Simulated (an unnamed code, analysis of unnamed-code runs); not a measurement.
# Li2MnF5 (C2/c): a line between two Mn sites for an added electron, part 2 of 3

Aim: the energy barrier that a trapped electron meets when it moves from one Mn atom to another one nearby in Li2MnF5 (C2/c). The model is a cell of 64 host atoms.

unnamed code; plane-wave PAW DFT, PBEsol+U; relaxation of all atoms of a supercell at fixed charge in a uniform background; PAW set soft_1.

So far. Step 2 (The cell without the carrier): The largest displacement from an ideal site is 0.004 Å.

### 3. The electron on the first site

The nearest neighbour or neighbours of the site start displaced and the site's starting moment is changed by the carrier's spin, since a carrier doesn't trap itself in the undistorted lattice.

The input, A.relax/input.yaml:

```yaml
crystal:
  lattice:
    - [-2.81247804, 4.98286665, 6.85548075]
    - [7.18059468, 0.0, 6.83994485]
    - [9.99307272, 4.98286665, -0.01553589]
  atoms:
    - { symbol: Li, position: [0.298087, 0.941905, 0.19188] }
    - { symbol: Li, position: [0.298114, 0.941573, 0.692005] }
    - { symbol: Li, position: [0.798303, 0.442205, 0.191699] }
    - { symbol: Li, position: [0.798053, 0.441966, 0.691774] }
    - { symbol: Li, position: [0.057024, 0.68276, 0.450965] }
    - { symbol: Li, position: [0.057425, 0.682908, 0.950875] }
    - { symbol: Li, position: [0.557338, 0.182901, 0.450892] }
    - { symbol: Li, position: [0.557106, 0.182837, 0.950858] }
    - { symbol: Li, position: [0.200995, 0.55928, 0.307022] }
    - { symbol: Li, position: [0.200959, 0.558797, 0.807255] }
    - { symbol: Li, position: [0.701097, 0.05922, 0.306951] }
    - { symbol: Li, position: [0.700936, 0.058954, 0.807194] }
    - { symbol: Li, position: [0.441888, 0.818052, 0.048055] }
    - { symbol: Li, position: [0.442022, 0.818292, 0.547976] }
    - { symbol: Li, position: [0.941947, 0.31819, 0.048047] }
    - { symbol: Li, position: [0.941827, 0.318074, 0.548092] }
    - { symbol: Mn, position: [0.249624, 0.250504, 0.24953], spin: 4.0 }
    - { symbol: Mn, position: [0.249543, 0.250415, 0.749446], spin: 4.0 }
    - { symbol: Mn, position: [0.749518, 0.750528, 0.24947], spin: 4.0 }
    - { symbol: Mn, position: [0.74967, 0.750454, 0.749448], spin: 4.0 }
    - { symbol: Mn, position: [-0.000491, 0.000565, -0.000575], spin: 4.0 }
    - { symbol: Mn, position: [-0.0004, 0.000531, 0.499467], spin: 4.0 }
    - { symbol: Mn, position: [0.499683, 0.500384, -0.000511], spin: 4.0 }
    - { symbol: Mn, position: [0.499487, 0.500531, 0.499493], spin: 5.0 }
    - { symbol: F, position: [0.483395, 0.26673, 0.233258] }
    - { symbol: F, position: [0.482371, 0.253575, 0.74626] }
    - { symbol: F, position: [0.983225, 0.766855, 0.233153] }
    - { symbol: F, position: [0.983469, 0.766626, 0.733269] }
    - { symbol: F, position: [0.015801, 0.234392, 0.265708] }
    - { symbol: F, position: [0.015736, 0.23431, 0.765684] }
    - { symbol: F, position: [0.516736, 0.747292, 0.252737] }
    - { symbol: F, position: [0.515972, 0.734069, 0.765726] }
    - { symbol: F, position: [0.263621, 0.687257, 0.403195] }
    - { symbol: F, position: [0.278178, 0.675908, 0.908995] }
    - { symbol: F, position: [0.778066, 0.175859, 0.409054] }
    - { symbol: F, position: [0.777941, 0.175869, 0.909026] }
    - { symbol: F, position: [0.159238, 0.387141, 0.027969] }
    - { symbol: F, position: [0.159091, 0.387137, 0.527879] }
    - { symbol: F, position: [0.659098, 0.886997, 0.027942] }
    - { symbol: F, position: [0.659212, 0.887164, 0.527886] }
    - { symbol: F, position: [0.221063, 0.825121, 0.089889] }
    - { symbol: F, position: [0.221173, 0.825286, 0.589888] }
    - { symbol: F, position: [0.721183, 0.324874, 0.089968] }
    - { symbol: F, position: [0.735367, 0.313867, 0.5957] }
    - { symbol: F, position: [0.340027, 0.113841, 0.471075] }
    - { symbol: F, position: [0.339974, 0.113782, 0.971008] }
    - { symbol: F, position: [0.83998, 0.614019, 0.471004] }
    - { symbol: F, position: [0.84008, 0.613755, 0.971036] }
    - { symbol: F, position: [0.058336, 0.090897, 0.088767] }
    - { symbol: F, position: [0.058311, 0.090759, 0.588964] }
    - { symbol: F, position: [0.558521, 0.590708, 0.088844] }
    - { symbol: F, position: [0.56202, 0.596575, 0.594721] }
    - { symbol: F, position: [0.338936, 0.012042, 0.308292] }
    - { symbol: F, position: [0.338869, 0.011907, 0.808274] }
    - { symbol: F, position: [0.838989, 0.512016, 0.308339] }
    - { symbol: F, position: [0.839055, 0.511983, 0.808227] }
    - { symbol: F, position: [0.437009, 0.404465, 0.404266] }
    - { symbol: F, position: [0.440742, 0.410134, 0.910114] }
    - { symbol: F, position: [0.94085, 0.910233, 0.410048] }
    - { symbol: F, position: [0.940751, 0.910232, 0.910065] }
    - { symbol: F, position: [0.160332, 0.489026, 0.190676] }
    - { symbol: F, position: [0.160263, 0.48889, 0.690692] }
    - { symbol: F, position: [0.660082, 0.989025, 0.190613] }
    - { symbol: F, position: [0.660323, 0.988884, 0.690727] }
total_charge: -1
basis:
  ecutwfc: 420
  xc_grid: 2
hamiltonian:
  xc: pbesol
  hubbard:
    sites: [{ species: Mn, l: d, u_eff: 4.5 }]
    projectors: ortho-atomic
  pseudopotentials: { kind: paw, paw: { folder: soft_1 }, xc_functional: pbe }
kpoints:
  mp_grid: { grid: [1, 1, 1] }
magnetization:
  spin_polarized: true
  initial_magnetization: 33
  spin_locking: { lock_magnetization: hard }
scf:
  occupations: { method: fermi_dirac, width: 0.01 }
  max_iter: 120
  lower_state_search: "off"
output:
  forces: true
relax:
  f_tol: 0.015
  max_steps: 70
  escape_saddle: false
checkpoint:
  write: "../A.relax.run"
  compress: false
  write_wavefunctions: true
  write_every: 100000
```

Launch:

```
> dft run input.yaml --threads 4 --pin off --max-ram 9420MiB --backend cpu --events-out ev --progress --plain --runs-dir out
```

Numbers of over 12 decimals in the logs are rounded to 6 here.

Log:

```text
[...]
Crystal: 64 atoms, lattice volume = 682.290 Å³
Basis set: ecut = 420 eV, 13355 PW (Γ), exchange–correlation on 120×144×150 points (8 copies of the dense FFT grid, shifted against one another)
Bands: 305, of which v1, the nominal top of the filled ones, is band 225 counted from 1 (224 counted from 0)
Symmetry: 1 space group operations
[...]
k-points: 1
[...]
Starting moments: Σ|m| = 33 μB on 8 of 64 sites
[...]
SCF iter   1: F=—  HF=-66437.029099 eV  |F-HF|=—  |Δ(HF+E_count)|=         —  Δρ=4.34e-1 (↑1.39e-1 ↓4.34e-1)  dr2=2.35e3  dr2_m=1.41e2  M=33.000 μB ∫|m|=33.008 μB  β_m=0.30  ethr=3.10e-3  ⟨swp⟩=6.0  Hψ=2342  notcnv=0  defer=20
[...]
spin=Collinear: Kerker preconditioning applied to the charge; magnetization (m = ρ↑ − ρ↓) channel mixes plain (no charge-response kernel on spin).
SCF iter   2: F=—  HF=-66263.876452 eV  |F-HF|=—  |Δ(HF+E_count)|=    1.73e2  Δρ=9.81e-2 (↑6.00e-2 ↓9.81e-2)  dr2=7.22e1  dr2_m=9.58e0  M=33.000 μB ∫|m|=34.041 μB  β_m=0.27  ethr=3.10e-3  ⟨swp⟩=5.0  Hψ=1767  notcnv=0  defer=111
[...]
SCF iter  39: F=-66257.590312 eV  HF=-66257.590315 eV  |F-HF|=3.34e-6  |Δ(HF+E_count)|=   4.20e-7  Δρ=2.23e-5 (↑2.23e-5 ↓2.27e-6)  dr2=4.40e-6  dr2_m=7.86e-7  M=33.000 μB ∫|m|=34.425 μB  ethr=1.25e-9  ⟨swp⟩=1.0  Hψ=1116  notcnv=0
SCF 1 converged in 39 iterations: F = -66257.590312 eV  dr2 = 4.40e-6
[...]
relax step   1: F+E_penalty+E_count = -66257.59031197 eV  Δ(F+E_penalty+E_count) = +0.000e0 eV  max|allowed force component| = 3.764e-1 eV/Å  Δτ_max = 0.0000 Å  (39 SCF iters, dr2 threshold 5.63e-6 eV, accepted)
[...]
relax step   2: F+E_penalty+E_count = -66257.69354150 eV  Δ(F+E_penalty+E_count) = -1.032e-1 eV  max|allowed force component| = 3.447e-1 eV/Å  Δτ_max = 0.0336 Å  (16 SCF iters, dr2 threshold 8.85e-6 eV, accepted)
relax step   3: F+E_penalty+E_count = -66257.81996798 eV  Δ(F+E_penalty+E_count) = -1.264e-1 eV  max|allowed force component| = 2.321e-1 eV/Å  Δτ_max = 0.0777 Å  (11 SCF iters, dr2 threshold 7.42e-6 eV, accepted)
relax step   4: F+E_penalty+E_count = -66257.86432780 eV  Δ(F+E_penalty+E_count) = -4.436e-2 eV  max|allowed force component| = 1.505e-1 eV/Å  Δτ_max = 0.0767 Å  (6 SCF iters, dr2 threshold 2.44e-5 eV, accepted)
relax step   5: F+E_penalty+E_count = -66257.88621639 eV  Δ(F+E_penalty+E_count) = -2.189e-2 eV  max|allowed force component| = 5.094e-2 eV/Å  Δτ_max = 0.0231 Å  (6 SCF iters, dr2 threshold 9.53e-6 eV, accepted)
relax step   6: F+E_penalty+E_count = -66257.89017707 eV  Δ(F+E_penalty+E_count) = -3.961e-3 eV  max|allowed force component| = 1.978e-2 eV/Å  Δτ_max = 0.0133 Å  (7 SCF iters, dr2 threshold 2.97e-7 eV, accepted)
SCF iter   1: F=—  HF=-66257.890430 eV  |F-HF|=—  |Δ(HF+E_count)|=         —  Δρ=3.25e-4 (↑3.25e-4 ↓2.91e-4)  dr2=1.07e-3  dr2_m=4.39e-5  M=33.000 μB ∫|m|=34.433 μB  β_m=0.30  ethr=2.45e-6  ⟨swp⟩=4.5  Hψ=1358  notcnv=0  defer=119
[...]
SCF iter   7: F=-66257.891361 eV  HF=-66257.891361 eV  |F-HF|=7.10e-9  |Δ(HF+E_count)|=   1.80e-7  Δρ=1.74e-6 (↑1.74e-6 ↓1.21e-6)  dr2=2.74e-8  dr2_m=2.50e-9  M=33.000 μB ∫|m|=34.431 μB  ethr=2.23e-11  ⟨swp⟩=3.0  Hψ=1510  notcnv=0
SCF 7 converged in 7 iterations: F = -66257.891361 eV  dr2 = 2.74e-8
relax step   7: F+E_penalty+E_count = -66257.89136096 eV  Δ(F+E_penalty+E_count) = -1.184e-3 eV  max|allowed force component| = 1.011e-2 eV/Å  Δτ_max = 0.0107 Å  (7 SCF iters, accepted)
NSCF: frozen V_eff on 1 k-points
[...]
SCF converged after 7 iterations
[...]
Magnetization: 33.0000 μB (241.0000 up, 208.0000 down)
Absolute magnetization: 34.5075 μB (∫|ρ↑−ρ↓|, with the PAW one-centre terms)
[...]
Per-site moments (μB) at R_I (Å): [(0.000758917, 0.789138), (0.000898244, 0.775002), (0.000881975, 0.774311), [... 61 left out ...]
Free energy (F): -66257.891361 eV
[...]
Internal energy: -66257.891361 eV  (E = F + TS)
E sigma→0 (E₀):  -66257.891361 eV
Fermi energy:    4.516100 (↑ 4.516100, ↓ 4.348077) eV
[...]
--- Forces (eV/Å), atoms counted from 1 ---
  atom   1  Li     0.00079912     0.00106634    -0.00787641
  atom   2  Li     0.00360921    -0.00451480     0.00553124
  [... 2 atoms left out ...]
  atom   5  Li    -0.00125478    -0.00229082     0.00001266
  [... 2 atoms left out ...]
  atom   8  Li     0.00228895    -0.00659351    -0.00974581
  atom   9  Li    -0.00204582     0.00244658     0.00441145
  [... 8 atoms left out ...]
  atom  18  Mn    -0.00460008    -0.00735565     0.00856083
  [... 5 atoms left out ...]
  atom  24  Mn    -0.00006562    -0.00006327     0.00010606
  [... 1 atom left out ...]
  atom  26  F     -0.01010305    -0.00186075     0.00982370
  [... 6 atoms left out ...]
  atom  33  F     -0.00043030     0.00290127     0.00020115
  [... 4 atoms left out ...]
  atom  38  F     -0.00048392    -0.00176900    -0.00864448
  [... 18 atoms left out ...]
  atom  57  F      0.00299597     0.00538425    -0.00143920
  [... 4 atoms left out ...]
  atom  62  F      0.00334132     0.00344209    -0.00480323
  [... 2 atoms left out ...]
  max |Σ_I F_I| component: 1.92e-6 eV/Å
--- Band table (eV) ---
[...]
Occupation matrices written to <dir>
--- Relaxed structure (7 steps of the walk, 7 accepted, 0 SCFs on fresh bases) ---
  F+E_penalty+E_count = -66257.89136096 eV   max|allowed force component| = 1.011e-2 eV/Å
  atoms:
    - { symbol: Li, position: [0.291827, 0.921337, 0.209576] }
    - { symbol: Li, position: [0.299445, 0.944568, 0.690790] }
    [... 2 atoms left out ...]
    - { symbol: Li, position: [0.061145, 0.686766, 0.445319] }
    [... 2 atoms left out ...]
    - { symbol: Li, position: [0.557566, 0.180051, 0.950394] }
    - { symbol: Li, position: [0.208103, 0.561143, 0.308327] }
    [... 8 atoms left out ...]
    - { symbol: Mn, position: [0.251404, 0.251682, 0.749016] }
    [... 5 atoms left out ...]
    - { symbol: Mn, position: [0.499564, 0.500492, 0.499480] }
    [... 1 atom left out ...]
    - { symbol: F, position: [0.485229, 0.261252, 0.737857] }
    [... 6 atoms left out ...]
    - { symbol: F, position: [0.253213, 0.699952, 0.389058] }
    [... 4 atoms left out ...]
    - { symbol: F, position: [0.159088, 0.386342, 0.529135] }
    [... 18 atoms left out ...]
    - { symbol: F, position: [0.432173, 0.406304, 0.396676] }
    [... 4 atoms left out ...]
    - { symbol: F, position: [0.162045, 0.492129, 0.688656] }
    [... 2 atoms left out ...]
```

It took 2.2 min on 4 threads of Arm Neoverse V1, shared host; peak memory 1.5 GiB.

Relaxation path:

```
step  energy less that of the first step (eV)  largest force component (eV/Å)
   1                                   0.0000                          0.3764
   2                                  -0.1032                          0.3447
   3                                  -0.2297                          0.2321
   4                                  -0.2740                          0.1505
   5                                  -0.2959                          0.0509
   6                                  -0.2999                          0.0198
   7                                  -0.3010                          0.0101
```

The atoms that moved most (Å):

```
atom      dx      dy      dz  length
Li12  -0.047  -0.057   0.186   0.200
 Li1   0.047   0.057  -0.184   0.198
 F44   0.020   0.123  -0.016   0.126
 F33  -0.021  -0.122   0.016   0.125
 F26  -0.037  -0.028   0.072   0.086
 F31   0.037   0.028  -0.071   0.085
 F57  -0.049  -0.062  -0.020   0.082
 F52   0.048   0.062   0.021   0.081
```

The moves above count from the input, in which the site's nearest neighbours were already displaced; the distances below compare with the cell without the carrier.

Distances from Mn24 without and with the electron:

```
atom  without (Å)  with (Å)
 F33         1.86      2.08
 F44         1.86      2.08
 F57         1.86      2.06
 F52         1.86      2.06
 F31         2.15      2.18
 F26         2.15      2.18
```

The largest changes of the moments are 0.86 μB on Mn24, 0.03 μB on F57 and 0.03 μB on F52. The largest part sits on the chosen site.

### 4. The electron on the second site

The same start is made on the second site, to get the end of the hop.

The input, B.relax/input.yaml:

```yaml
crystal:
  lattice:
    - [-2.81247804, 4.98286665, 6.85548075]
    - [7.18059468, 0.0, 6.83994485]
    - [9.99307272, 4.98286665, -0.01553589]
  atoms:
    - { symbol: Li, position: [0.298087, 0.941905, 0.19188] }
    - { symbol: Li, position: [0.298114, 0.941573, 0.692005] }
[... 15 atom lines left out ...]
    - { symbol: Mn, position: [0.249543, 0.250415, 0.749446], spin: 5.0 }
[... 5 atom lines left out ...]
    - { symbol: Mn, position: [0.499487, 0.500531, 0.499493], spin: 4.0 }
[... 1 atom line left out ...]
    - { symbol: F, position: [0.496336, 0.267617, 0.732295] }
[... 6 atom lines left out ...]
    - { symbol: F, position: [0.277901, 0.675882, 0.408983] }
[... 4 atom lines left out ...]
    - { symbol: F, position: [0.153252, 0.39588, 0.513648] }
[... 18 atom lines left out ...]
    - { symbol: F, position: [0.440788, 0.410194, 0.410119] }
[... 6 atom lines left out ...]
    - { symbol: F, position: [0.660323, 0.988884, 0.690727] }
total_charge: -1
basis:
  ecutwfc: 420
  xc_grid: 2
hamiltonian:
  xc: pbesol
  hubbard:
    sites: [{ species: Mn, l: d, u_eff: 4.5 }]
    projectors: ortho-atomic
  pseudopotentials: { kind: paw, paw: { folder: soft_1 }, xc_functional: pbe }
kpoints:
  mp_grid: { grid: [1, 1, 1] }
magnetization:
  spin_polarized: true
  initial_magnetization: 33
  spin_locking: { lock_magnetization: hard }
scf:
  occupations: { method: fermi_dirac, width: 0.01 }
  max_iter: 120
  lower_state_search: "off"
output:
  forces: true
relax:
  f_tol: 0.015
  max_steps: 70
  escape_saddle: false
checkpoint:
  write: "../B.relax.run"
  compress: false
  write_wavefunctions: true
  write_every: 100000
```

Log:

```text
[...]
Crystal: 64 atoms, lattice volume = 682.290 Å³
Basis set: ecut = 420 eV, 13355 PW (Γ), exchange–correlation on 120×144×150 points (8 copies of the dense FFT grid, shifted against one another)
Bands: 305, of which v1, the nominal top of the filled ones, is band 225 counted from 1 (224 counted from 0)
Symmetry: 1 space group operations
[...]
k-points: 1
[...]
Starting moments: Σ|m| = 33 μB on 8 of 64 sites
[...]
SCF iter   1: F=—  HF=-66437.011953 eV  |F-HF|=—  |Δ(HF+E_count)|=         —  Δρ=4.34e-1 (↑1.39e-1 ↓4.34e-1)  dr2=2.35e3  dr2_m=1.41e2  M=33.000 μB ∫|m|=33.008 μB  β_m=0.30  ethr=3.10e-3  ⟨swp⟩=6.0  Hψ=2342  notcnv=0  defer=20
[...]
F+E_penalty+E_count = -66257.89134568 eV   max|allowed force component| = 1.022e-2 eV/Å
  atoms:
    - { symbol: Li, position: [0.303753, 0.944248, 0.187861] }
    - { symbol: Li, position: [0.299261, 0.941414, 0.693558] }
[...]
- { symbol: Li, position: [0.058415, 0.672439, 0.458008] }
[...]
- { symbol: Li, position: [0.539496, 0.173720, 0.957196] }
    - { symbol: Li, position: [0.195414, 0.556774, 0.311068] }
[...]
- { symbol: Mn, position: [0.249590, 0.250478, 0.749456] }
[...]
- { symbol: Mn, position: [0.499124, 0.497917, 0.501298] }
    [... 1 atom left out ...]
    - { symbol: F, position: [0.487969, 0.265682, 0.735116] }
[...]
- { symbol: F, position: [0.279239, 0.675434, 0.408986] }
    [... 4 atoms left out ...]
    - { symbol: F, position: [0.139134, 0.407798, 0.503107] }
    [... 18 atoms left out ...]
    - { symbol: F, position: [0.438781, 0.407178, 0.411946] }
    [... 4 atoms left out ...]
    - { symbol: F, position: [0.146785, 0.514879, 0.682058] }
    [... 2 atoms left out ...]
[key lines of the parts left out:]
SCF converged after 7 iterations
Magnetization: 33.0000 μB (241.0000 up, 208.0000 down)
Free energy (F): -66257.891346 eV
Fermi energy:    4.515709 (↑ 4.515709, ↓ 4.347989) eV
```

Elapsed: 2.4 min, on 4 threads; peak memory 1.5 GiB; 9.1 min of CPU time.

Distances from Mn18 without and with the electron:

```
atom  without (Å)  with (Å)
 F38         1.86      2.08
 F46         1.86      2.08
 F54         1.87      2.06
 F62         1.87      2.06
 F30         2.15      2.18
 F26         2.15      2.18
```

The largest changes of the moments are 0.86 μB on Mn18, 0.03 μB on F62 and 0.03 μB on F46. The largest part sits on the chosen site.

(Continued in part 3 of 3.)

[Logs are printed without paths, hosts, clocks, repeated set-up lines and the standing remarks that a program may print on its own settings, such as how far it seeks lower states.]

[Hosts, paths, dates, database ids (printed as entryN), source tags and the programs' standing remarks are cut or masked in the printed files.]
